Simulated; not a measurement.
### Core levels around Ca_B in BP (F-43m)

The cell holds 64 atoms: 31 B, 32 P and 1 Ca. Cell: a = 8.982 Å, b = 8.982 Å, c = 8.982 Å, α = 90.0°, β = 90.0°, γ = 90.0°. It derives from BP (space group F-43m). Nearest the centre at fractional (0.500, 0.500, 0.500): Ca57 at 0.73 Å, P31 at 1.98 Å, P8 at 2.26 Å, P46 at 2.69 Å, P53 at 2.70 Å, B34 at 3.18 Å, B27 at 3.18 Å, B28 at 3.19 Å.

```yaml
method: plane-wave PAW DFT, LDA; core-level binding energies by total-energy differences with a full core hole, atom by atom
program: unnamed code
settings: cutoff 420 eV, 1×1×1 k-mesh, smearing width 0.01 eV, host energy dense -438.319 eV/atom, host miss at planned k 0.110397 eV/atom, planned k 1x1x1 Gamma-centred, labelled P_a: 21, B_b: 0, Ca_c: 56, P_d: 30, P_e: 7, P_f: 45, B_g: 33, PAW set soft 2, cell from the host's, relaxed in a run of its own
cost: 1 run, 2.5 min in all on 4 threads of Arm Neoverse N1, shared host (the runs of this entry)
notes: In doubt: the core-hole state may not be the lowest, which bears on core levels. The run is spin-polarised, with a total moment of 1.00 μB a cell (absolute 1.09). One k-point samples the zone, so gaps and level spacings can miss the band edges. Limits: sampling at the zone centre alone can move energies of charged and open-shell states by tenths of an eV or more in cells of this size; the images are only 9.0 Å apart; LDA makes the gap too small and tends to spread out bound carriers.
shift_of_p_2p_on_p8_2p3_a_from_the_centre: -1.14 eV
shift_of_p_2p_on_p31_2p0_a_from_the_centre: -1.09 eV
shift_of_p_2p_on_p46_2p7_a_from_the_centre: -0.73 eV
shift_of_b_1s_on_b34_3p2_a_from_the_centre: +0.05 eV
```

The largest shift is -1.14 eV, on P8: a lower binding energy, as for an atom that has gained charge or whose hole is screened by the defect's electrons. Total-energy differences hold the final-state screening. The far atom is only some ångströms off, so it stands for the bulk roughly; holes see their images.

[Logs are printed without paths, hosts, clocks, repeated set-up lines and the standing remarks that a program may print on its own settings, such as how far it seeks lower states.]

[Hosts, paths, dates, database ids (printed as entryN), source tags and the programs' standing remarks are cut or masked in the printed files.]
